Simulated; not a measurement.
# Hg2Ge (model cell, started as antifluorite): following an unstable mode

Which phase does Hg2Ge (model cell, started as antifluorite) fall into along its unstable mode, and how much energy does it gain?

Method: DFT LDA, scalar-relativistic, plane waves, PAW.

The structure was built from a prototype and need not be the compound's stable phase.

## (1) Starting point

It takes space group Fm-3m (No. 225, cubic). The conventional cell has a = 6.489 Å, b = 6.489 Å, c = 6.489 Å, α = 90.00°, β = 90.00°, γ = 90.00°. Ge has 8 Hg at 2.81 Å nearest. Nearest to Hg lie 4 Ge at 2.81 Å. Farther neighbours are not listed.

As a file:

```cif
data_structure
_symmetry_space_group_name_H-M 'P 1'
_symmetry_Int_Tables_number 1
_cell_length_a 4.5881
_cell_length_b 4.5881
_cell_length_c 4.5881
_cell_angle_alpha 60.000
_cell_angle_beta 60.000
_cell_angle_gamma 60.000
_cell_volume 68.29
loop_
_atom_site_label
_atom_site_type_symbol
_atom_site_fract_x
_atom_site_fract_y
_atom_site_fract_z
_atom_site_occupancy
Ge1 Ge 0.00000 0.00000 0.00000 1
Hg2 Hg 0.25000 0.25000 0.25000 1
Hg3 Hg 0.75000 0.75000 0.75000 1
```

## (2) Response at finite wavevector

The cell comes from relaxations at this level that are not shown. Stability and thermal properties need the whole zone. Linear response on a 4×4×4 q mesh gives force constants as far as a supercell of that size would.

Input file input.yaml:

```yaml
crystal:
  lattice:
    - [0.0, 3.2442840351, 3.2442840351]
    - [3.2442840351, 0.0, 3.2442840351]
    - [3.2442840351, 3.2442840351, 0.0]
  atoms:
    - { symbol: Ge, position: [0.0, 0.0, 0.0] }
    - { symbol: Hg, position: [0.25, 0.25, 0.25] }
    - { symbol: Hg, position: [0.75, 0.75, 0.75] }
kpoints:
  mp_grid: { grid: [12, 12, 12] }
hamiltonian:
  xc: lda
scf:
  occupations: { method: methfessel_paxton, width: 0.15 }
output:
  eigenvalues: true
phonons:
  method: dfpt
  qmesh: [4, 4, 4]
  temperatures: { t_max: 1000, t_step: 50 }
  qpath:
    path:
      - [[0.0, 0.0, 0.0], [0.5, 0.0, 0.5], [0.625, 0.25, 0.625]]
      - [[0.375, 0.375, 0.75], [0.0, 0.0, 0.0], [0.5, 0.5, 0.5], [0.5, 0.25, 0.75], [0.5, 0.0, 0.5]]
    npoints: 10
```

The run is started by

```
dft run input.yaml --threads 4 --pin off --max-ram 7168MiB --backend cpu --events-out ev --progress --plain --runs-dir out
```

Numbers of over 12 decimals in the logs are rounded to 6 here.

What it wrote:

```text
Warning: phonons: the dynamical matrix that this run interpolates holds no multipole term above the dipole-dipole one, and a site of this crystal is no centre of inversion, so its interpolated transverse optical and acoustic branches and sound speeds can stay off near Gamma, and the density of states and the thermodynamics with them. What a run solves at a wave vector of phonons.qpoints, Gamma apart, where the deck admits one, is free of this, and under fd what a larger phonons.supercell samples
Engine: dft, aarch64-unknown-linux-gnu
Pseudopotentials: kind: paw
Pseudopotential: Ge, paw, valence charge 14, recommended cutoff 420 eV (normal), Ge.paw
Pseudopotential: Hg, paw, valence charge 20, recommended cutoff 420 eV (normal), Hg.paw
Functional definition: SPW92
  exchange = slater_x
  correlation = pw_c
Crystal: 3 atoms, lattice volume = 68.295 Å³
Basis set: ecut = 420 eV, 1363 PW (Γ), exchange–correlation on 64×64×64 points (8 copies of the dense FFT grid, shifted against one another)
Bands: 33, of which v1, the nominal top of the filled ones, is band 27 counted from 1 (26 counted from 0)
Symmetry: 48 space group operations
k-points: 72 of 1728
Non-local potential: Ge, projectors of the file, l = 0: 2, l = 1: 2, l = 2: 3, l = 3: 1
Non-local potential: Hg, projectors of the file, l = 0: 3, l = 1: 2, l = 2: 2, l = 3: 1
PAW form: soft (Blöchl's): semilocal exchange-correlation on the pseudo side does not see the compensation charge
PAW frozen core: Ge, regenerated for the run's functional, and the local potential with it (the file was generated under x = pbe(κ = 0.804, μ = 0.219515), c = pbe(β = 0.066725))
PAW frozen core: Hg, regenerated for the run's functional, and the local potential with it (the file was generated under x = pbe(κ = 0.804, μ = 0.219515), c = pbe(β = 0.066725))
PAW one-centre angular grid: Ge, 590 points (default); XC on 64 Gauss nodes
PAW one-centre angular grid: Hg, 590 points (default); XC on 64 Gauss nodes
Initial density: superposition of atomic densities (neutral atoms: chi_scale 0, normalization atom), corrected by the library's trained network
Initial wavefunctions: pseudopotential atomic-orbital guess
Functional: x = slater, c = lda
SCF iter   1: F=—  HF=-31260.088658 eV  |F-HF|=—  |Δ(HF+E_count)|=         —  Δρ=5.24e-3  dr2=1.12e-2  ethr=1.77e-3  ⟨swp⟩=5.3  Hψ=8585  notcnv=0
preconditioner: auto → Kerker (q_TF=auto, 2.624 Å⁻¹)  [metal: Δε(μ)=0.037 eV  Ē_g=15.904 eV  σ=0.150 eV  W_gap=0.20  n_scr=14 (ndim 8)  ℏωp=27.7 eV  f_vac=0.076  D(μ)=0.90/eV (n_scr^D=0)]
SCF iter   2: F=—  HF=-31260.086328 eV  |F-HF|=—  |Δ(HF+E_count)|=   2.33e-3  S|Δr|=    0.00e0  Δρ=2.55e-3  dr2=2.71e-3  ethr=2.08e-5  ⟨swp⟩=2.0  Hψ=4188  notcnv=0
SCF iter   3: F=—  HF=-31260.085665 eV  |F-HF|=—  |Δ(HF+E_count)|=   6.63e-4  S|Δr|=    0.00e0  Δρ=8.56e-4  dr2=5.55e-4  ethr=5.02e-6  ⟨swp⟩=2.2  Hψ=3011  notcnv=0
SCF iter   4: F=—  HF=-31260.085557 eV  |F-HF|=—  |Δ(HF+E_count)|=   1.08e-4  S|Δr|=    0.00e0  Δρ=3.03e-4  dr2=1.57e-4  ethr=1.03e-6  ⟨swp⟩=2.0  Hψ=3061  notcnv=0
SCF iter   5: F=—  HF=-31260.085527 eV  |F-HF|=—  |Δ(HF+E_count)|=   2.96e-5  S|Δr|=    0.00e0  Δρ=1.50e-4  dr2=2.93e-5  ethr=2.90e-7  ⟨swp⟩=2.1  Hψ=3402  notcnv=0
SCF iter   6: F=—  HF=-31260.085537 eV  |F-HF|=—  |Δ(HF+E_count)|=   1.01e-5  S|Δr|=    0.00e0  Δρ=4.62e-5  dr2=2.78e-6  ethr=5.43e-8  ⟨swp⟩=2.0  Hψ=2510  notcnv=0
SCF iter   7: F=—  HF=-31260.085537 eV  |F-HF|=—  |Δ(HF+E_count)|=   2.54e-7  S|Δr|=    0.00e0  Δρ=1.61e-5  dr2=1.38e-7  ethr=5.15e-9  ⟨swp⟩=2.0  Hψ=3221  notcnv=0
SCF iter   8: F=—  HF=-31260.085537 eV  |F-HF|=—  |Δ(HF+E_count)|=   1.92e-8  S|Δr|=    0.00e0  Δρ=2.39e-6  dr2=3.27e-9  ethr=2.55e-10  ⟨swp⟩=2.1  Hψ=3947  notcnv=0
SCF iter   9: F=—  HF=-31260.085537 eV  |F-HF|=—  |Δ(HF+E_count)|=  7.53e-10  S|Δr|=    0.00e0  Δρ=3.12e-7  dr2=4.20e-11  ethr=6.06e-12  ⟨swp⟩=3.0  Hψ=4345  notcnv=0
SCF iter  10: F=-31260.085537 eV  HF=-31260.085537 eV  |F-HF|=3.64e-12  |Δ(HF+E_count)|=  6.55e-11  S|Δr|=    0.00e0  Δρ=4.22e-8  dr2=1.03e-12  ethr=1.00e-12  ⟨swp⟩=8.7  Hψ=10936  notcnv=0
SCF 1 converged in 10 iterations: F = -31260.085537 eV  dr2 = 1.03e-12
  greatest PAW one-centre occupation: 1.000 electrons in one spin orbital (limit 2), on the Hg atom at site 2 (counted from 0), in its partial waves of l = 0
Initial density: read from a saved state, or passed on in memory by an earlier SCF of this step, an earlier step, the calling program or the single point that the run made first
iter 1 solved again at ethr=1.24e-8 eV; its pass at ethr=3.10e-3 eV (dr2=6.70e-6 eV) is discarded
SCF iter   1: F=—  HF=-31260.085533 eV  |F-HF|=—  |Δ(HF+E_count)|=         —  Δρ=1.20e-7  dr2=1.16e-11  ethr=1.24e-8  ⟨swp⟩=4.3  Hψ=15348  notcnv=0
eigensolver tolerance schedule: the retry pair's looser diagonalisation over-reported the residual by 577926.18 of it (diagonalisation noise at an unbounded share of the residual, at the tolerance the schedule requests for it); recorded, not acted on — ethr = c·dr2/N_el stays at c = 1.0e-1
preconditioner: auto → Kerker (q_TF=auto, 2.624 Å⁻¹)  [metal: Δε(μ)=0.042 eV  Ē_g=15.958 eV  σ=0.150 eV  W_gap=0.23  n_scr=14 (ndim 8)  ℏωp=27.7 eV  f_vac=0.071  D(μ)=0.90/eV (n_scr^D=0)]
SCF iter   2: F=—  HF=-31260.085537 eV  |F-HF|=—  |Δ(HF+E_count)|=   3.44e-6  S|Δr|=    0.00e0  Δρ=6.72e-8  dr2=3.48e-12  ethr=1.00e-12  ⟨swp⟩=3.7  Hψ=10693  notcnv=0
SCF iter   3: F=-31260.085537 eV  HF=-31260.085537 eV  |F-HF|=1.09e-11  |Δ(HF+E_count)|=    0.00e0  S|Δr|=    0.00e0  Δρ=4.96e-8  dr2=1.90e-12  ethr=1.00e-12  ⟨swp⟩=1.0  Hψ=5040  notcnv=0
SCF 2 converged in 3 iterations: F = -31260.085537 eV  dr2 = 1.90e-12
phonons: the bands overlap, so this run is a metal and interpolates without the dipole-dipole term. If the crystal is really an insulator or semiconductor, its LO-TO splitting is missing
NSCF: frozen V_eff on 72 k-points
WARN: eigensolver did not converge (k=34): 1 band(s) unlocked after 20 sweeps at ethr=1.93e-12 eV (storage-precision floor; scheduled 1.00e-12 eV) (lowest unlocked band 32, counted from 0; max residual 3.38e-6 eV among the unlocked bands, 3.38e-6 eV over every band; other slots of this pass that fall short are told together in one closing line; warning suppressed until the next SCF loop or pass starts)
WARN: eigensolver did not converge in 2 slots of this pass, the one above among them; of largest residual over every band (k=39): 1 band(s) unlocked (lowest unlocked band 32, counted from 0; max residual 4.85e-6 eV among the unlocked bands, 4.85e-6 eV over every band); of lowest unlocked band (k=34): band 32
NSCF: frozen V_eff on 163 k-points
DFPT response loops at q = (0, 0, 0) (fractional): preconditioner auto → Kerker (q_TF=auto, 2.624 Å⁻¹) (partly filled bands, converged f_vac=0.071); β = 1.00, the filter's whole step (`scf.mixing.beta` (0.50) is not read by the response loops under this deck's `scf.mixing.preconditioner`; to damp them name `kerker` or `kerker_dos`, under which they read `scf.mixing.beta`, and type it under 1.00, their step now; both keys bind the ground state too); Broyden in place of MSR1
NSCF: frozen V_eff on 1872 k-points
DFPT response loops at q = (0, 0, 0.25) (fractional): mixed as the last ones told, above
NSCF: frozen V_eff on 952 k-points
DFPT response loops at q = (0, 0, -0.5) (fractional): mixed as the last ones told, above
NSCF: frozen V_eff on 1020 k-points
DFPT response loops at q = (0, 0.25, 0.25) (fractional): mixed as the last ones told, above
NSCF: frozen V_eff on 3456 k-points
DFPT response loops at q = (0, 0.25, -0.5) (fractional): mixed as the last ones told, above
phonons.qmesh, q = [0.0000, 0.2500, -0.5000]: its response loops start from zero, take more passes and end by a threshold: the memory limit or budget leaves too little room for the subspace of the ground state's own states beside the solves, or none could be made (phonons.method)
NSCF: frozen V_eff on 1872 k-points
DFPT response loops at q = (0, 0.25, -0.25) (fractional): mixed as the last ones told, above
NSCF: frozen V_eff on 560 k-points
DFPT response loops at q = (0, -0.5, -0.5) (fractional): mixed as the last ones told, above
NSCF: frozen V_eff on 1020 k-points
DFPT response loops at q = (0.25, -0.5, -0.25) (fractional): mixed as the last ones told, above
SCF converged after 10 iterations
Stability not checked: this state was not tested for a lower state beside it, because cold or Methfessel-Paxton smearing, or corrected tetrahedra, fill the levels in a way that the test cannot read (fill_not_monotonic; see scf.lower_state_search)
Free energy (F): -31260.085537 eV
Harris-Foulkes:  -31260.085537 eV  (|F-HF|=3.64e-12)
Internal energy: -31260.086571 eV  (E = F + TS)
E sigma→0 (E₀):  -31260.085795 eV
Entropy (-TS):   0.001034 eV (0.345 meV/atom)
Fermi energy:    13.083375 eV
--- Per-component energies (eV) ---
  E_band       = -955.473489
  E_kinetic    = 1321.391588
  E_local      = -7680.085337  (includes V_loc(G=0)·N_el)
  E_nonlocal   = 578.137939
  E_hartree    = 3311.384514
  E_xc         = -514.590159
  E_vxc        = -590.949093  (∫ρ·V_xc dr)
  E_paw        = -21248.327357  (= ΣΔE_a)
  E_vpaw       = -1206.739506  (= ΣTr[D̂ρ^β])
  E_aug_tail   = 0.001938  (compensation charges beyond the density's cutoff)
  E_ewald      = -7031.060210
  E_core_change = 3.060512  (= ΣΔE_core)
  E_smearing   = 0.001034  (= −TS)
  E_closure    = 0.000000  (closes the sum)
  Σ components = -31260.085537   (vs F -31260.085537, Δ=0.00e0)
--- Band table (eV; the first three rows and the last of 72) ---
  k-point 0: bands = [... 23 lower, 6.8334, 11.7216, 14.1545, 14.4670, 14.4670, 14.4670, 15.2331, 15.2331, ... 2 higher]
  k-point 1: bands = [... 23 lower, 6.7911, 11.5264, 13.1605, 14.2156, 14.2156, 14.5913, 15.5416, 15.5416, ... 2 higher]
  k-point 2: bands = [... 23 lower, 6.6708, 10.7979, 12.1830, 13.8480, 13.8480, 15.1951, 16.0382, 16.0382, ... 2 higher]
  k-point 71: bands = [... 23 lower, 7.1734, 8.4486, 8.4486, 9.8768, 15.7390, 15.7390, 16.7226, 17.7444, ... 2 higher]
--- Phonons (Γ-DFPT): 2 representative perturbations + reference (Σ response iterations 6) ---
  ASR residual: 2.518e-5 → 0.000e0 eV/Å²; symmetrization residual: 4.504e-6 eV/Å²
  ASR residual per site (eV/Å²): 2.16e-6 2.52e-5 2.52e-5
  Γ frequencies (cm⁻¹): 0.00 0.00 0.00 67.27 67.27 67.27 95.61 95.61 95.61
--- Phonons (arbitrary-q DFPT): 8 irreducible q on the 4×4×4 mesh ---
  q = [0.0000, 0.0000, 0.0000] (star 1, of the zone-centre solve; hermiticity 4.12e-6, symmetrization 3.35e-11): -0.00 -0.00 0.00 67.27 67.27 67.27 95.61 95.61 95.61
  q = [0.0000, 0.0000, 0.2500] (star 8, 2 solved perturbations on 936 of 1728 k-point pairs; hermiticity 2.98e-6, symmetrization 5.83e-12): 11.77 11.77 49.03 56.80 64.16 64.16 106.93 106.93 120.07
  q = [0.0000, 0.0000, -0.5000] (star 4, 2 solved perturbations on 476 of 1728 k-point pairs; hermiticity 4.39e-5, symmetrization 4.06e-5): 12.44 12.44 25.17 62.81 62.81 70.17 115.93 115.93 136.78
  q = [0.0000, 0.2500, 0.2500] (star 6, 4 solved perturbations in 1608 linear systems a pass and spin channel, the states on 510 of 1728 k-point pairs; hermiticity 4.71e-6, symmetrization 1.34e-12): 7.46 7.46 55.48 55.48 58.65 58.94 116.09 116.09 117.69
  q = [0.0000, 0.2500, -0.5000] (star 24, 4 solved perturbations in 5328 linear systems a pass and spin channel, the states on 1728 of 1728 k-point pairs; hermiticity 1.83e-5, symmetrization 4.37e-12): -5.92 23.92 30.34 49.82 53.28 73.87 125.71 126.22 136.37
  q = [0.0000, 0.2500, -0.2500] (star 12, 4 solved perturbations in 2892 linear systems a pass and spin channel, the states on 936 of 1728 k-point pairs; hermiticity 2.56e-6, symmetrization 2.97e-12): 20.96 22.44 39.19 48.96 61.30 67.50 121.98 128.48 134.41
  q = [0.0000, -0.5000, -0.5000] (star 3, 4 solved perturbations in 886 linear systems a pass and spin channel, the states on 280 of 1728 k-point pairs; hermiticity 9.90e-7, symmetrization 8.22e-8): -15.41 -15.41 23.25 44.04 44.04 82.04 130.18 130.18 135.73
  q = [0.2500, -0.5000, -0.2500] (star 6, 4 solved perturbations in 1544 linear systems a pass and spin channel, the states on 510 of 1728 k-point pairs; hermiticity 5.07e-5, symmetrization 2.53e-5): 21.81 22.26 37.40 37.40 46.48 77.81 134.56 134.56 142.07
  sum rule: each row above includes the acoustic sum rule's correction from the zone centre's row sums; it moved no ω² by more than (0.18 cm⁻¹)²
  mesh force constants: q→R imaginary residual 6.02e-18; ASR residual 2.518e-5 → 0.000e0 eV/Å²; symmetrization residual 1.776e-15 eV/Å²
  interpolated dispersion: 62 rows × 9 modes
  density of states and harmonic sums: on the 20×20×20 q-mesh, interpolated from the force constants of a 4×4×4 supercell (no non-analytic term)
  largest difference from the sums on the solved wave vectors: F 1.24e-1 eV, S 1.54e-4 and C_V 2.99e-5 eV/K
  zero-point energy: 0.038510 eV/cell   skipped modes (ω ≤ 0): 59, of them read as no rigid motion or as one in doubt: 56 (1.688e-1 modes/cell left out, lowest -15.45 cm⁻¹)   left out of the sums: 1.88e-2 of the cell's modes: C_V's classical limit lies that fraction below 3 k_B per atom; for a crystal, a wire or a layer, F and S can be off by more, and a phonons.interpolated_qmesh denser along its periods is the remedy for the sampling
```

Run time: 50 min. Hardware: 4 threads of Arm Neoverse N1, shared host; peak memory 5.6 GiB; 3 h of CPU time.

Numbers from this step:

```yaml
volume_per_atom: 22.76 Å³
gap_on_the_k_mesh: 0 eV
sum_rule_residual_before_enforcement: 2.52e-5 eV/Å²
lowest_frequency_on_the_path: -15.45 cm⁻¹
point_group: m-3m
highest_frequency_on_the_path_or_at_a_solved_wavevector: 142.1 cm⁻¹
highest_optical_mode_at_the_zone_centre_no_lo_to_term: 95.61 cm⁻¹
lowest_optical_zone_centre_mode: 67.27 cm⁻¹
lowest_mode_on_the_q_mesh_acoustic_modes_at_gamma_apart: -15.41 cm⁻¹
```

Frequencies (cm⁻¹) solved at each irreducible wavevector; negative means imaginary. Frequencies by wavevector, by row:

```csv
q in reciprocal lattice units,star,mode 1,mode 2,mode 3,mode 4,mode 5,mode 6,mode 7,mode 8,mode 9
0 0 0,1,0,0,0,67.3,67.3,67.3,95.6,95.6,95.6
0 0 0.25,8,11.8,11.8,49,56.8,64.2,64.2,106.9,106.9,120.1
0 0 -0.5,4,12.4,12.4,25.2,62.8,62.8,70.2,115.9,115.9,136.8
0 0.25 0.25,6,7.5,7.5,55.5,55.5,58.6,58.9,116.1,116.1,117.7
0 0.25 -0.5,24,-5.9,23.9,30.3,49.8,53.3,73.9,125.7,126.2,136.4
0 0.25 -0.25,12,21,22.4,39.2,49,61.3,67.5,122,128.5,134.4
0 -0.5 -0.5,3,-15.4,-15.4,23.2,44,44,82,130.2,130.2,135.7
0.25 -0.5 -0.25,6,21.8,22.3,37.4,37.4,46.5,77.8,134.6,134.6,142.1
```

(Part 1 of 2 ends here.)

[Logs are printed without paths, hosts, clocks, repeated set-up lines and the standing remarks that a program may print on its own settings, such as how far it seeks lower states.]

[Hosts, paths, dates, database ids (printed as entryN), source tags and the programs' standing remarks are cut or masked in the printed files.]
